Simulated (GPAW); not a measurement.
Computed results, one entry a study.

```cif
data_cu10co
_symmetry_space_group_name_H-M 'P 1'
_symmetry_Int_Tables_number 1
_cell_length_a 9.0000
_cell_length_b 9.0000
_cell_length_c 25.2129
_cell_angle_alpha 90.000
_cell_angle_beta 90.000
_cell_angle_gamma 90.000
_cell_volume 2042.24
loop_
_atom_site_label
_atom_site_type_symbol
_atom_site_fract_x
_atom_site_fract_y
_atom_site_fract_z
_atom_site_occupancy
Cu1 Cu 0.50000 0.50000 0.04561 1
Cu2 Cu 0.50000 0.50000 0.13683 1
Cu3 Cu 0.50000 0.50000 0.22806 1
Cu4 Cu 0.50000 0.50000 0.31928 1
Cu5 Cu 0.50000 0.50000 0.41050 1
C6 C 0.50000 0.50000 0.47918 1
O7 O 0.50000 0.50000 0.52519 1
Cu8 Cu 0.50000 0.50000 0.58950 1
Cu9 Cu 0.50000 0.50000 0.68072 1
Cu10 Cu 0.50000 0.50000 0.77194 1
Cu11 Cu 0.50000 0.50000 0.86317 1
Cu12 Cu 0.50000 0.50000 0.95439 1
_calc_subject 'The basis that the transmission of CO in line between two Cu chains needs'
_calc_method 'GPAW LCAO, PAW setups; Landauer transmission from Green's functions with principal layers (ASE), zero bias (and 1 further level or step)'
_calc_program 'GPAW 26.7.0'
_calc_settings_of_one_run 'DZP basis, PBE, grid spacing 0.18 Å, smearing width 0.1 eV, energies (-2, 2, 0.05) eV, broadening 0.0001 eV, 1×1×3 SCF mesh, 16 k-points along the leads, period 6.9 Å, temperature 300 K, bias (0.1, 0.2, 0.5, 1, 1.5, 2) V'
_calc_cost '6 runs, 8 min in all on 1 thread of Intel Xeon Platinum 8375C at 2.90GHz (Ice Lake), shared host (the runs of this entry)'
_calc_notes 'This run has no spin polarisation, although Cu can carry a moment. The geometry was built from estimated bond lengths and not relaxed, so the numbers describe this model structure. The currents use the zero-bias T(E) throughout, which holds only while the bias is small against the distance to the nearest feature.'
_calc_conductance '0.0413 G₀'
_calc_transmission_at_the_fermi_level_mean_of_the_spins '0.0411'
```

[Logs are printed without paths, hosts, clocks, repeated set-up lines and the standing remarks that a program may print on its own settings, such as how far it seeks lower states.]

[Hosts, paths, dates, database ids (printed as entryN), source tags and the programs' standing remarks are cut or masked in the printed files.]
